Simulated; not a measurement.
Records of electronic-structure calculations.

```xyz
6
Lattice="-1.663 2.330 5.872 1.663 -2.330 5.872 1.663 2.330 -5.872" Properties=species:S:1:pos:R:3 pbc="T T T" subject="MoPS, from a guessed structure to a relaxed one" method="DFT, r2SCAN, plane-wave PAW, files of the set soft_1, scalar-relativistic, no spin, cell and ions relaxed at zero pressure; PAW set soft_1 (and 1 further level or step)" program="unnamed code" settings_of_one_run="cutoff 500 eV, 9×9×9 k-mesh, Fermi-Dirac occupations, smearing width 0.05 eV, PAW set soft 1" cost="2 runs, 2.8 min in all on 4 threads of Arm Neoverse V1, shared host (the runs of this entry)" notes="Bands cross the Fermi level, so it is a metal or semimetal at this level. The runs have no spin, and magnetism wasn’t tested." space_group_relaxed="Immm" conventional_cell="a = 3.327, b = 4.660, c = 11.744 Å; α = 90.0°, β = 90.0°, γ = 90.0°" volume_per_atom="15.17 Å³ (guess 17.33)"
Mo    0.000    2.330    1.428
Mo    1.663    0.000    4.444
S     0.000    0.000    2.517
S     0.000    0.000    9.227
P     0.000    1.215    5.872
P     1.663    1.115    0.000
```

[Logs are printed without paths, hosts, clocks, repeated set-up lines and the standing remarks that a program may print on its own settings, such as how far it seeks lower states.]

[Hosts, paths, dates, database ids (printed as entryN), source tags and the programs' standing remarks are cut or masked in the printed files.]
